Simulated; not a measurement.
# Lattice dynamics of (InP)1(ZnSe)3 [001] superlattice, started as zinc blende, part 3 of 3

Aim: the vibrations of (InP)1(ZnSe)3 [001] superlattice, started as zinc blende, their spectra, and whether the structure is stable.

DFT PBE, scalar-relativistic, plane waves, PAW.

So far. Step 4 (Relaxing to small forces for the phonons): The largest force component left is 0.18 meV/Å and the pressure is 0.000 GPa, within the tolerances set. The cell now holds 24.36 Å³/atom. The relaxed cell has a, b, c = 4.097, 4.123, 11.538 Å (conventional setting).

The structure was built from a prototype and need not be the compound's stable phase.

In doubt: the program warns that the response may not be converged on this k-mesh (step 5), which bears on the force constants and all frequencies.

## (5) Zone-centre response (continued)

Static second-order susceptibility (pm/V), twice the coefficient d of second-harmonic generation. Second order susceptibility, by row:

```
field along      xx      yy      zz      yz      xz     xy
          x       0       0       0   145.3  -17.65      0
          y       0       0       0  -17.65   145.3      0
          z  -17.65  -17.65  -43.97       0       0  145.3
```

Before it was imposed, the acoustic sum rule was missed by 2.0e-4 eV/Å² and the charge sum rule by 0.039 e. The charge miss is large and points to the mesh or the basis. The lowest optical mode is real, 52.3 cm⁻¹.

The log warns of the k mesh: “the force constants stand on the 8×8×2 k-mesh, whose period is 7.83 times the interband length at k = (0.0000, 0.0000, 0.0000), direct gap 0.753 eV, under 14: take them and everything formed from them as unconverged”.

## (6) Isotope substitution, element In, natural mass 114.818 amu

An isotope changes the mass and not the force constants, so no new electronic calculation is needed; the shifts show which modes move this element.

The same force constants with the mass of In changed from 114.818 to 112.904 u (phonopy, no LO-TO term). Both lists are sorted by frequency; levels can cross, so a row need not hold one and the same mode. Modes under 3 cm⁻¹ are left out. Isotope shifts, by row:

```
    q  rank  natural mass (cm⁻¹)  changed mass (cm⁻¹)
0 0 0     4                52.26                52.46
0 0 0     5                53.02                53.13
0 0 0     6                58.81                58.84
0 0 0     7                62.31                62.32
0 0 0     8                70.14                70.34
0 0 0     9                71.83                71.86
0 0 0    10                103.4                103.7
0 0 0    11                112.9                  113
0 0 0    12                158.2                158.5
0 0 0    13                169.6                169.6
0 0 0    14                175.2                175.2
0 0 0    15                  179                  179
0 0 0    16                179.6                179.6
0 0 0    17                185.5                185.9
0 0 0    18                200.8                200.8
0 0 0    19                205.9                205.9
0 0 0    20                  208                  208
0 0 0    21                218.2                218.3
0 0 0    22                304.5                304.8
0 0 0    23                313.3                313.3
0 0 0    24                336.9                337.4
```

A mode of this element alone would shift by +0.84 %. The highest zone-centre frequency without the field goes from 336.9 to 337.4 cm⁻¹ (+0.1 %). The product of the frequency ratios over all optical modes at Γ is 1.020; the product rule, (m/m′)^(3k/2) (M′/M)^(3/2) with k = 1 such atoms and M the mass of the cell, gives 1.020.

## (7) Another isotope, element Se, natural mass 78.971 amu

The same for Se, from 78.97 to 81.92 u.

A mode of this element alone would shift by -1.81 %. The highest zone-centre frequency without the field goes from 336.9 to 336.9 cm⁻¹ (-0.0 %). The product of the frequency ratios over all optical modes at Γ is 0.868; the product rule, (m/m′)^(3k/2) (M′/M)^(3/2) with k = 3 such atoms and M the mass of the cell, gives 0.868.

## (8) Another isotope, element Zn, natural mass 65.38 amu

The same for Zn, from 65.38 to 67.92 u.

The same force constants with the mass of Zn changed from 65.380 to 67.925 u (phonopy, no LO-TO term). Both lists are sorted by frequency; levels can cross, so a row need not hold one and the same mode. Modes under 3 cm⁻¹ are left out. Isotope shifts, by row:

```
    q  rank  natural mass (cm⁻¹)  changed mass (cm⁻¹)
0 0 0     4                52.26                52.05
0 0 0     5                53.02                52.59
0 0 0     6                58.81                58.17
0 0 0     7                62.31                 61.6
0 0 0     8                70.14                69.64
0 0 0     9                71.83                70.91
0 0 0    10                103.4                  103
0 0 0    11                112.9                111.8
0 0 0    12                158.2                158.1
0 0 0    13                169.6                168.1
0 0 0    14                175.2                173.8
0 0 0    15                  179                176.6
0 0 0    16                179.6                178.2
0 0 0    17                185.5                184.4
0 0 0    18                200.8                199.1
0 0 0    19                205.9                  204
0 0 0    20                  208                206.3
0 0 0    21                218.2                216.3
0 0 0    22                304.5                304.2
0 0 0    23                313.3                311.8
0 0 0    24                336.9                336.9
```

A mode of this element alone would shift by -1.89 %. The highest zone-centre frequency without the field goes from 336.9 to 336.9 cm⁻¹ (+0.0 %). The product of the frequency ratios over all optical modes at Γ is 0.859; the product rule, (m/m′)^(3k/2) (M′/M)^(3/2) with k = 3 such atoms and M the mass of the cell, gives 0.859.

## (9) Results

* space group after relaxation (within 0.01 Å): Pmm2
* volume per atom: 24.4 Å³
* gap on the k-mesh: 0.753 eV
* highest optical mode at the zone centre (no LO-TO term): 337 cm⁻¹
* top of the zone-centre spectrum with the field: 343 cm⁻¹
* lowest optical zone-centre mode: 52.3 cm⁻¹
* mean high-frequency dielectric constant: 8.63
* mean static dielectric constant: 12.4
* largest Born charge (third of the trace): 2.57 e
* imaginary modes at Γ (the only wavevector solved): none

In words: The structure is stable against zone-centre distortions, since no mode there is imaginary; other wavevectors were not solved, so zone-boundary instabilities are untested. Without the field, the optical modes at Γ span 52 to 337 cm⁻¹. No dispersion was computed. The highest mode in this list at Γ, 336.9 cm⁻¹, is mostly motion of P (83 % of the kinetic energy). With the macroscopic field of the longitudinal modes the top of the zone-centre spectrum lies at 343 cm⁻¹, against 337 cm⁻¹ without it. Lattice motion raises the mean dielectric constant from 8.634 to 12.37. The strongest infrared line is at 206 cm⁻¹. Averaged over orientations, the strongest Raman line at 532 nm and 300 K is at 304 cm⁻¹, among the modes without the field; their longitudinal partners can be Raman active too. The tensors are the static, non-resonant ones, while 532 nm light (2.33 eV) lies above the computed gap. With the field response the log warns that the k mesh is coarse for the force constants too, so the frequencies may not be converged. The starting cell was built on a prototype and not taken from a measurement, so the phase need not exist. These are harmonic frequencies at zero temperature: anharmonic shifts, linewidths and thermal expansion are left out.

Wall times in the study that this comes from, which may hold more runs than are used here (PBE, Zn3InPSe3, 8 atoms, cutoff 420 eV), all on 8 threads of Intel Xeon Platinum 8488C (Sapphire Rapids), shared host:

| run | k-mesh | runs | wall time |
| --- | --- | --- | --- |
| SCF | 4×4×2 | 1 | 1.9 s |
| cell relaxation | 6×6×2 | 2 | 16 to 19 s each |
| cell relaxation | 8×8×2 | 1 | 30 s |
| DFPT phonons and Raman tensors | 8×8×2 | 1 | 23 min |

[Logs are printed without paths, hosts, clocks, repeated set-up lines and the standing remarks that a program may print on its own settings, such as how far it seeks lower states.]

[Hosts, paths, dates, database ids (printed as entryN), source tags and the programs' standing remarks are cut or masked in the printed files.]
